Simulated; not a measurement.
# Pb on Ti(0001), fcc start, 2x2 cell: photoemission fingerprints, part 2 of 3

Wanted: core-level shifts and unfolded surface bands for Pb on Ti(0001), fcc start, 2x2 cell.

DFT, PBE, plane-wave PAW, default files, scalar-relativistic.

So far, work function, upper face (eV): step 2 (the clean face) 4.41; step 3 (relaxing the atoms) 4.40.

In doubt: the core-hole state may not be the lowest (step 6), which bears on core levels.

### 4. Bands by layer (continued)

Peaks of A(k,E) at the labelled points: for each region the eleven nearest the zero at most, each over 6 % of that point's highest, less those above the energy where the solved bands run out; weight and spread sum the levels within three half widths or 0.3 eV, so near peaks share levels. Peaks of the spectral function, the first 40 of 90 rows:

| point | weight on | E (eV) | A (1/eV) | weight near the peak | rms spread of levels (eV) |
| --- | --- | --- | --- | --- | --- |
| K | total | -1.56 | 4.984 | 2.978 | 0.125 |
| K | total | -1.24 | 11.68 | 4.354 | 0.083 |
| K | total | -0.72 | 6.08 | 2.175 | 0.128 |
| K | total | -0.04 | 10.62 | 3.929 | 0.106 |
| K | total | 0.26 | 8.505 | 4.378 | 0.134 |
| K | total | 0.96 | 0.878 | 0.322 | 0.161 |
| K | top | -1.56 | 1.536 | 0.835 | 0.138 |
| K | top | -1.28 | 2.118 | 1.159 | 0.188 |
| K | top | -1.06 | 1.381 | 0.964 | 0.173 |
| K | top | -0.8 | 0.875 | 0.476 | 0.156 |
| K | top | -0.48 | 0.993 | 0.331 | 0.137 |
| K | top | -0.02 | 3.947 | 1.184 | 0.116 |
| K | top | 0.28 | 3.007 | 1.278 | 0.146 |
| K | top | 0.72 | 0.514 | 0.215 | 0.188 |
| K | middle | -1.56 | 2.227 | 1.039 | 0.138 |
| K | middle | -1.22 | 4.872 | 1.599 | 0.065 |
| K | middle | -0.8 | 1.898 | 0.643 | 0.125 |
| K | middle | -0.06 | 2.461 | 0.657 | 0.069 |
| K | middle | 0.26 | 0.851 | 0.368 | 0.156 |
| K | bottom | -1.24 | 4.969 | 1.916 | 0.073 |
| K | bottom | -0.72 | 4.028 | 1.052 | 0.064 |
| K | bottom | -0.04 | 4.553 | 2.093 | 0.098 |
| K | bottom | 0.1 | 5.443 | 2.828 | 0.131 |
| K | bottom | 0.26 | 4.682 | 2.325 | 0.112 |
| Γ | total | -5.72 | 3.9 | 0.984 | 0 |
| Γ | total | -4.7 | 3.877 | 0.969 | 0 |
| Γ | total | -3.5 | 3.919 | 0.963 | 0 |
| Γ | total | -2.78 | 3.945 | 0.98 | 0.029 |
| Γ | total | -0.14 | 4.31 | 1.927 | 0.176 |
| Γ | total | 0.16 | 4.127 | 2.731 | 0.245 |
| Γ | total | 0.72 | 17.08 | 7.961 | 0.121 |
| Γ | top | -5.72 | 0.365 | 0.09 | 0 |
| Γ | top | -4.7 | 0.974 | 0.244 | 0 |
| Γ | top | -3.5 | 1.316 | 0.326 | 0 |
| Γ | top | -2.78 | 0.853 | 0.214 | 0.052 |
| Γ | top | -0.3 | 1.07 | 0.287 | 0.056 |
| Γ | top | 0.16 | 1.31 | 0.414 | 0.16 |
| Γ | top | 0.64 | 4.369 | 2.078 | 0.112 |
| Γ | top | 0.82 | 4.319 | 2.402 | 0.169 |
| Γ | middle | -5.72 | 1.822 | 0.462 | 0 |

The DOS has structure finer than the step of the table below, so its rows give means over 1 eV, whole bins alone (the curve runs from -18.4 to 0.675 eV). Peaks (eV: height): total -16.4: 31.0, -7.9: 6.87, -0.8: 31.4; Ti 3d -0.8: 26.6; Ti 4s -4.5: 3.37, -3.6: 4.68, -2.9: 6.48, -2.4: 5.30; Ti 4p* -0.7: 1.68, 0.2: 2.29; Pb 6p -1.1: 1.72, -0.3: 2.07.

* holds the states left over by the projection beside any projected weight of its own. Table of DOS by E, zero at the Fermi level; means over each step; values in states/eV/cell:

| E (eV) | total | Ti 3d | Ti 4s | Ti 4p* | Pb 6p | Pb 6s | Pb 5d |
| --- | --- | --- | --- | --- | --- | --- | --- |
| -17 | 1.80 | 0.00158 | 8.8e-4 | 1.5e-4 | 2.9e-5 | 0 | 1.80 |
| -16 | 8.20 | 0.00955 | 0.00507 | 9.6e-4 | 1.7e-4 | 0 | 8.18 |
| -15 | 0 | 0 | 0 | 0 | 0 | 0 | 0 |
| -14 | 0 | 0 | 0 | 0 | 0 | 0 | 0 |
| -13 | 0 | 0 | 0 | 0 | 0 | 0 | 0 |
| -12 | 0 | 0 | 0 | 0 | 0 | 0 | 0 |
| -11 | 0 | 0 | 0 | 0 | 0 | 0 | 0 |
| -10 | 0 | 0 | 0 | 0 | 0 | 0 | 0 |
| -9 | 0 | 0 | 0 | 0 | 0 | 1.2e-5 | 0 |
| -8 | 2.00 | 0.0810 | 0.245 | 0.0105 | 0.00783 | 1.65 | 4.2e-4 |
| -7 | 3.5e-4 | 0 | 3.9e-5 | 0 | 0 | 2.9e-4 | 0 |
| -6 | 0.248 | 0.00109 | 0.239 | 0.00314 | 2.8e-4 | 0.00448 | 0 |
| -5 | 1.42 | 0.0344 | 1.33 | 0.0302 | 0.00384 | 0.0220 | 9.2e-5 |
| -4 | 3.11 | 0.282 | 2.68 | 0.0904 | 0.0219 | 0.0362 | 4.1e-4 |
| -3 | 6.30 | 2.22 | 3.77 | 0.178 | 0.0955 | 0.0446 | 9.7e-4 |
| -2 | 17.5 | 12.9 | 3.78 | 0.464 | 0.332 | 0.0354 | 0.00270 |
| -1 | 25.2 | 21.3 | 1.40 | 1.12 | 1.25 | 0.0568 | 0.00399 |
| 0 | 28.2 | 23.9 | 1.50 | 1.84 | 0.904 | 0.0249 | 0.00185 |

Simulated valence spectra by photon energy, shown to 13 eV, since a deeper line would dwarf them at some energies; the 100 % can be that line's tail at the edge; this run's widths, added to any smearing of the DOS itself: Gaussian 0.35 eV, Lorentzian 0.05 eV. Table of intensity by binding energy, zero at the Fermi level; values in % of the maximum within 13 eV:

| binding energy (eV) | 21.2 eV | 150 eV | 1486.7 eV | 2150 eV | 5950 eV |
| --- | --- | --- | --- | --- | --- |
| -1 | 0.498 | 0.499 | 0.610 | 0.426 | 0.230 |
| 0 | 42.1 | 42.2 | 42.9 | 27.4 | 13.6 |
| 1 | 98.4 | 98.6 | 97.8 | 64.2 | 34.7 |
| 2 | 55.6 | 58.9 | 82.4 | 58.7 | 31.1 |
| 3 | 10.4 | 11.1 | 53.3 | 45.3 | 28.1 |
| 4 | 1.80 | 2.01 | 23.6 | 20.9 | 13.4 |
| 5 | 0.640 | 0.766 | 13.7 | 12.3 | 7.93 |
| 6 | 0.119 | 0.131 | 1.45 | 1.30 | 0.862 |
| 7 | 0.0845 | 0.0787 | 0.847 | 0.813 | 0.690 |
| 8 | 5.41 | 3.42 | 92.4 | 92.7 | 92.7 |
| 9 | 0.0516 | 0.0500 | 0.728 | 0.703 | 0.559 |
| 10 | 0.0273 | 0.0344 | 0.490 | 0.461 | 0.280 |
| 11 | 0.0198 | 0.0315 | 0.567 | 0.532 | 0.285 |
| 12 | - | 0.0338 | 0.792 | 0.744 | 0.378 |

Maxima picked by a test of local sharpness, so broad peaks and shoulders can be missing; peaks within 0.45 eV of a curve's cut are left out. Valence peaks, by row:

| photon energy (eV) | binding energy (eV) | height (% of the maximum within 13 eV) | main shell | its share (%) |
| --- | --- | --- | --- | --- |
| 21.2 | 7.95 | 5.839 | Pb 6s | 79.53 |
| 21.2 | 0.9 | 100 | Ti 3d | 89.92 |
| 150 | 16.4 | 83.57 | Pb 5d | 99.81 |
| 150 | 0.9 | 100 | Ti 3d | 98.77 |
| 1487 | 16.4 | 3357 | Pb 5d | 99.99 |
| 1487 | 7.95 | 99.59 | Pb 6s | 92.93 |
| 1487 | 5.1 | 14.08 | Ti 4s | 93.61 |
| 1487 | 4.4 | 27.7 | Ti 4s | 91.95 |
| 1487 | 3.6 | 39.63 | Ti 4s | 90.13 |
| 1487 | 2.85 | 59.79 | Ti 4s | 81.33 |
| 1487 | 2.1 | 84.31 | Ti 4s | 54.03 |
| 1487 | 0.9 | 100 | Ti 3d | 57.78 |
| 2150 | 16.4 | 3171 | Pb 5d | 99.99 |
| 2150 | 7.95 | 100 | Pb 6s | 94.06 |
| 2150 | 5.1 | 12.6 | Ti 4s | 93.51 |
| 2150 | 4.4 | 24.69 | Ti 4s | 92.08 |
| 2150 | 3.6 | 34.76 | Ti 4s | 91.63 |
| 2150 | 2.85 | 50.16 | Ti 4s | 86.36 |
| 2150 | 2.2 | 62.16 | Ti 4s | 69.18 |
| 2150 | 0.9 | 65.18 | Ti 3d | 37.19 |
| 2150 | 0.4 | 60.07 | Pb 6p | 40.12 |
| 5950 | 16.4 | 1548 | Pb 5d | 99.99 |
| 5950 | 7.95 | 100 | Pb 6s | 96.54 |
| 5950 | 5.1 | 8.123 | Ti 4s | 91.45 |
| 5950 | 4.4 | 15.98 | Ti 4s | 89.58 |
| 5950 | 3.6 | 22.05 | Ti 4s | 90.77 |
| 5950 | 2.85 | 30.73 | Ti 4s | 88.47 |
| 5950 | 2.25 | 34.49 | Ti 4s | 79.37 |
| 5950 | 0.95 | 34.87 | Pb 6p | 61.64 |
| 5950 | 0.4 | 34.46 | Pb 6p | 66.06 |

The planar mean, electrostatic potential oscillates, so the rows of the table below give means over windows of 2.38 Å about each position, cut where the curve ends. Its maxima inside the range that stand out by 2 % of the span (Å: eV): 8.6: -0.315, 11.0: -0.0838, 13.4: -1.34, 15.8: 0.991. Its minima: 7.4: -12.9, 9.8: -12.7, 12.2: -12.6, 14.4: -12.6, 16.8: -1.39.

From the Fermi level. Table of planar mean, electrostatic potential by z; means over each step:

z (Å), planar mean, electrostatic potential (eV) and a bar from the least value:
```
     1.19        4.4 ##############################
     3.57        4.4 ##############################
     5.95        0.6 ####################
     8.33       -6.9 ##
    10.71       -6.5 ###
    13.09       -7.5 
    15.47       -4.2 ########
    17.85        1.9 ########################
    20.23        4.4 ##############################
    22.61        4.4 ##############################
```

Shapes are the site's partial DOS without matrix elements, which overweights lines from ligand s bands. The intensity, Ti L-alpha by emission energy less the core level's binding energy, zero at the Fermi level; read off at these points:

emission energy less the core level's binding energy (eV), intensity, Ti L-alpha (% of the unpolarised maximum) and a bar:
```
   -18.00        0.0 
   -17.50        0.0 
   -17.00        0.0 
   -16.50        0.1 
   -16.00        0.1 
   -15.50        0.0 
   -15.00        0.0 
   -14.50        0.0 
   -14.00        0.0 
   -13.50        0.1 
   -13.00        0.1 
   -12.50        0.1 
   -12.00        0.1 
   -11.50        0.1 
   -11.00        0.1 
   -10.50        0.1 
   -10.00        0.1 
    -9.50        0.1 
    -9.00        0.1 
    -8.50        0.2 
    -8.00        0.7 
    -7.50        0.3 
    -7.00        0.3 
    -6.50        0.3 
    -6.00        0.4 
    -5.50        0.5 
    -5.00        0.7 
    -4.50        1.3 
    -4.00        2.1 #
    -3.50        4.8 #
    -3.00       11.6 ###
    -2.50       30.9 #########
    -2.00       58.4 ##################
    -1.50       70.3 #####################
    -1.00       96.0 #############################
    -0.82       99.8 ##############################
    -0.50       83.8 #########################
     0.00       46.6 ##############
     0.50        5.6 ##
     1.00        2.3 #
```

Window up to 0.7 eV. Shell moments, by row:

| element | shell | occupied states an atom | centre of occupied part (eV) | rms width of occupied part (eV) | centre up to the window's top (eV) | rms width up to the window's top (eV) |
| --- | --- | --- | --- | --- | --- | --- |
| Pb | 6s | 1.869 | -7.322 | 1.797 | -7.267 | 1.905 |
| Pb | 6p | 2.396 | -1.05 | 0.8589 | -0.8191 | 0.9621 |
| Pb | 5d | 9.99 | -16.36 | 0.4699 | -16.36 | 0.5024 |
| Ti | 4s | 0.8908 | -2.882 | 1.497 | -2.655 | 1.666 |
| Ti | 4p* | 0.1678 | -1.217 | 1.162 | -0.6293 | 1.208 |
| Ti | 3d | 2.929 | -1.206 | 0.8598 | -0.6685 | 1.045 |

Shapes are the site's partial DOS without matrix elements, which overweights lines from ligand s bands. Emission peaks, by row:

| line | energy (eV) | height (%) |
| --- | --- | --- |
| Ti L-alpha | -0.85 | 100 |

Recipe: projected DOS times atomic cross section and asymmetry factor (linear light, 10° from the polarisation), occupied states only, Fermi edge at 77 K, a Lorentzian width of 0.05 eV growing by 0 eV per eV of binding energy, and a resolution of 0.35 eV. Each atom is damped by exp[−depth/(λ cos θ)], θ = 30° from the normal, λ from the universal curve. Curves are cut 10 eV under the photon energy, above any shell that the free atom's threshold puts out of reach, or at the lower edge of the window: 11.2 eV at 21.2 eV, 18.4 eV at 150 eV, 18.4 eV at 1486.7 eV, 18.4 eV at 2150 eV and 18.4 eV at 5950 eV. A star in tables and legends marks shells that hold the states left over by the projection (2.8 % of the filled ones), a stand-in for orbitals that the files don't project on. Matrix elements of the solid and inelastic losses aren't modelled, nor non-dipole terms, which matter above 3 keV.

How the area divides among the shells (%):

| shell | 21.2 eV | 150 eV | 1486.7 eV | 2150 eV | 5950 eV |
| --- | --- | --- | --- | --- | --- |
| Pb 6s | 1.3 | 0.5 | 2.5 | 2.8 | 5.7 |
| Pb 6p | 8.0 | 0.2 | 1.7 | 2.0 | 3.6 |
| Pb 5d | 0.0 | 17.6 | 83.2 | 85.8 | 81.9 |
| Ti 4s | 2.1 | 2.5 | 6.9 | 6.8 | 8.3 |
| Ti 3d | 88.4 | 79.1 | 5.4 | 2.5 | 0.4 |

Cross sections used, in Mb an electron:

| shell | 21.2 eV | 150 eV | 1486.7 eV | 2150 eV | 5950 eV |
| --- | --- | --- | --- | --- | --- |
| Pb 6s | 0.31 | 0.010 | 4.9e-4 | 2.7e-4 | 4.6e-5 |
| Pb 6p | 0.99 | 0.0060 | 2.8e-4 | 1.6e-4 | 2.4e-5 |
| Pb 5d | - | 0.051 | 0.0037 | 0.0018 | 1.5e-4 |
| Ti 4s | 0.081 | 0.013 | 2.3e-4 | 1.0e-4 | 1.0e-5 |
| Ti 3d | 2.5 | 0.16 | 9.2e-5 | 2.2e-5 | 3.0e-7 |

Regions along c: top from 13.4 to 20.8 Å, middle from 10.4 to 13.4 Å, bottom from 3.5 to 10.4 Å.

States with weight above 0.08 nearest the zero at K of the zone, within the window kept, -8.0 to 1.0 eV (levels that the program groups as degenerate share a row):

| E (eV) | weight, total | weight, top | weight, middle | weight, bottom |
| --- | --- | --- | --- | --- |
| -0.47 | 0.10 | 0.09 | 0.01 | 0.01 |
| -0.29 | 0.09 | 0.08 | 0.00 | 0.00 |
| -0.07 | 0.96 | 0.01 | 0.44 | 0.51 |
| -0.04 | 0.92 | 0.41 | 0.16 | 0.35 |
| -0.01 | 0.56 | 0.53 | 0.01 | 0.01 |
| 0.09 | 1.00 | 0.00 | 0.01 | 0.98 |
| 0.23 | 0.23 | 0.02 | 0.01 | 0.20 |
| 0.24 | 0.18 | 0.12 | 0.02 | 0.04 |
| 0.28 | 0.80 | 0.01 | 0.10 | 0.69 |
| 0.28 | 0.63 | 0.55 | 0.04 | 0.04 |

States with weight above 0.08 nearest the zero at Γ of the zone, within the window kept, -8.0 to 1.0 eV (levels that the program groups as degenerate share a row):

| E (eV) | weight, total | weight, top | weight, middle | weight, bottom |
| --- | --- | --- | --- | --- |
| -0.31 | 0.33 | 0.22 | 0.05 | 0.06 |
| -0.14 | 0.86 | 0.03 | 0.14 | 0.69 |
| 0.16 | 0.70 | 0.26 | 0.11 | 0.33 |
| 0.34 | 0.21 | 0.02 | 0.09 | 0.10 |
| 0.45 | 0.95 | 0.10 | 0.13 | 0.73 |
| 0.57 | 0.68 | 0.28 | 0.23 | 0.17 |
| 0.64 | 0.70 | 0.30 | 0.23 | 0.16 |
| 0.64 | 0.70 | 0.30 | 0.24 | 0.16 |
| 0.69 | 0.49 | 0.08 | 0.28 | 0.13 |
| 0.70 | 0.49 | 0.08 | 0.28 | 0.13 |

The largest force component on a free atom is 0.004 eV/Å, so the atoms are at rest for these settings too. At the Fermi level the DOS is 27.55 states/eV a cell, and on the broadened curves Ti 3d holds 85 % of the total there.

### 5. With spin–orbit coupling

This step: DFT, PBE, plane-wave PAW, default files, with spin-orbit coupling.

Spin–orbit coupling splits and shifts levels of heavy atoms, so the bands are solved again with spinors.

Contents of input.yaml:

```yaml
crystal:
  lattice:
    - [5.88, 0.0, 0.0]
    - [2.94, 5.0922293743, 0.0]
    - [0.0, 0.0, 23.825]
  atoms:
    - { symbol: Pb, position: [0.3341184431, 0.3323022707, 0.7064581186] }
    - { symbol: Ti, position: [0.000254917, -0.0003698064, 0.6119324189] }
    - { symbol: Ti, position: [0.4943913973, 0.0114089757, 0.6039557476] }
    - { symbol: Ti, position: [0.0121902094, 0.4936761168, 0.6040048443] }
    - { symbol: Ti, position: [0.4943456887, 0.4937011883, 0.6039935137] }
    - { symbol: Ti, position: [0.8362520915, 0.3276669778, 0.5144904126] }
    - { symbol: Ti, position: [0.3335311985, 0.3330548061, 0.5090917302] }
    - { symbol: Ti, position: [0.8362835379, 0.8356549605, 0.5144725148] }
    - { symbol: Ti, position: [0.328206229, 0.8356769805, 0.5144657575] }
    - { symbol: Ti, position: [0.0, 0.0, 0.412381952] }
    - { symbol: Ti, position: [0.5, 0.0, 0.412381952] }
    - { symbol: Ti, position: [0.0, 0.5, 0.412381952] }
    - { symbol: Ti, position: [0.5, 0.5, 0.412381952] }
    - { symbol: Ti, position: [0.833333333, 0.333333333, 0.314795383] }
    - { symbol: Ti, position: [0.333333333, 0.333333333, 0.314795383] }
    - { symbol: Ti, position: [0.833333333, 0.833333333, 0.314795383] }
    - { symbol: Ti, position: [0.333333333, 0.833333333, 0.314795383] }
kpoints:
  mp_grid: { grid: [6, 6, 1] }
  band_path:
    path:
      - [0.6666666666667, 0.3333333333333, 0.0]
      - [0.0, 0.0, 0.0]
      - [0.5, 0.0, 0.0]
      - [0.6666666666667, 0.3333333333333, 0.0]
    npoints: 20
scf:
  occupations: { method: fermi_dirac, width: 0.05 }
  n_extra_bands: 40
hamiltonian:
  xc: pbe
  pseudopotentials: { kind: paw_fr }
output:
  forces: true
  write_potential: true
  volumetric_format: []
  fatbands: true
efield:
  axis: 3
  dipole_correction: true
magnetization:
  noncollinear: true
  spin_orbit: true
```

Command:

```
$ dft run input.yaml --threads 8 --pin off --max-ram 20480MiB --backend cpu --events-out ev --progress --plain --runs-dir out
```

The job ended after 30 min (8 threads of Arm Neoverse V2, shared host; peak memory 16 GiB).

The run was cut off at the time limit after its SCF cycle had converged; no result of it is taken.

### 6. Core holes

This step: DFT, PBE, plane-wave PAW, default files, scalar-relativistic.

XPS shifts tell sites apart. Each chosen atom gets a core hole in a self-consistent pass of its own.

Contents of input.yaml:

```yaml
crystal:
  lattice:
    - [5.88, 0.0, 0.0]
    - [2.94, 5.0922293743, 0.0]
    - [0.0, 0.0, 23.825]
  atoms:
    - { symbol: Pb_h, position: [0.3341184431, 0.3323022707, 0.7064581186] }
    - { symbol: Ti, position: [0.000254917, -0.0003698064, 0.6119324189] }
    - { symbol: Ti_h, position: [0.4943913973, 0.0114089757, 0.6039557476] }
    - { symbol: Ti, position: [0.0121902094, 0.4936761168, 0.6040048443] }
    - { symbol: Ti_h, position: [0.4943456887, 0.4937011883, 0.6039935137] }
    - { symbol: Ti, position: [0.8362520915, 0.3276669778, 0.5144904126] }
    - { symbol: Ti, position: [0.3335311985, 0.3330548061, 0.5090917302] }
    - { symbol: Ti, position: [0.8362835379, 0.8356549605, 0.5144725148] }
    - { symbol: Ti, position: [0.328206229, 0.8356769805, 0.5144657575] }
    - { symbol: Ti_h, position: [0.0, 0.0, 0.412381952] }
    - { symbol: Ti, position: [0.5, 0.0, 0.412381952] }
    - { symbol: Ti, position: [0.0, 0.5, 0.412381952] }
    - { symbol: Ti, position: [0.5, 0.5, 0.412381952] }
    - { symbol: Ti, position: [0.833333333, 0.333333333, 0.314795383] }
    - { symbol: Ti, position: [0.333333333, 0.333333333, 0.314795383] }
    - { symbol: Ti, position: [0.833333333, 0.833333333, 0.314795383] }
    - { symbol: Ti, position: [0.333333333, 0.833333333, 0.314795383] }
kpoints:
  mp_grid: { grid: [6, 6, 1] }
scf:
  occupations: { method: fermi_dirac, width: 0.05 }
  n_extra_bands: 14
hamiltonian:
  xc: pbe
  pseudopotentials: { kind: paw }
output:
  forces: true
  write_potential: true
  volumetric_format: []
  core_levels:
    shells: { Pb_h: "4f", Ti_h: "2p" }
    counted_from: fermi_level
    add_spin: false
efield:
  axis: 3
  dipole_correction: true
```

Run time: 3.8 min. Hardware: 8 threads; peak memory 3.8 GiB; 30 min of CPU time.

Levels are total-energy differences with one electron taken from the core. The electron goes to the Fermi level, so the difference is a binding energy from E_F. The hole's nearest image is 5.9 Å away, and the holes carry no spin, so absolute levels are rough.

| atom | region | shell | level (eV) | shift (eV) | potential at nucleus, shift (V) | j lines (eV) | doubts |
| --- | --- | --- | --- | --- | --- | --- | --- |
| Pb1 | adsorbate | 4f | 136.74 | - | +0.00 | 139.49 / 134.68 | - |
| Ti3 | layer 1 | 2p | 453.88 | -0.05 | +0.06 | 457.62 / 452.01 | - |
| Ti5 | layer 1 | 2p | 453.88 | -0.05 | +0.06 | 457.62 / 452.01 | - |
| Ti10 | layer 3 | 2p | 453.93 | +0.00 | +0.00 | 457.67 / 452.06 | - |

Levels of p, d and f shells are means over their two j lines, weighted by degeneracy; the splitting comes from the atom's own solve. Shifts count from the last listed atom of each element. A higher potential at the nucleus binds core electrons more tightly, so that column is a rough initial-state shift.

The intensity has structure finer than the step of the table below, so its rows give means over 0.5 eV, whole bins alone (the curve runs from 451 to 459 eV). Peaks (eV: height): 452.03: 100, 457.65: 49.8.

The Ti 2p lines of the listed atoms alone (other atoms of the cell aren't counted), as Gaussians 0.3 eV wide, no depth weighting. Table of intensity by Ti 2p level; means over each step:

Ti 2p level (eV), intensity (%) and a bar:
```
    451.0          0 
    451.5          1 #
    452.0         61 ##############################
    452.5          3 #
    453.0          0 
    453.5          0 
    454.0          0 
    454.5          0 
    455.0          0 
    455.5          0 
    456.0          0 
    456.5          0 
    457.0          0 
    457.5         26 #############
    458.0          6 ###
    458.5          0
```

(Continued in part 3 of 3.)

[Logs are printed without paths, hosts, clocks, repeated set-up lines and the standing remarks that a program may print on its own settings, such as how far it seeks lower states.]

[Hosts, paths, dates, database ids (printed as entryN), source tags and the programs' standing remarks are cut or masked in the printed files.]

[Maps of the electrostatic potential energy from the program leave out the sawtooth potential of an applied field or a dipole correction, so their vacuum need not be flat; work functions include it.]
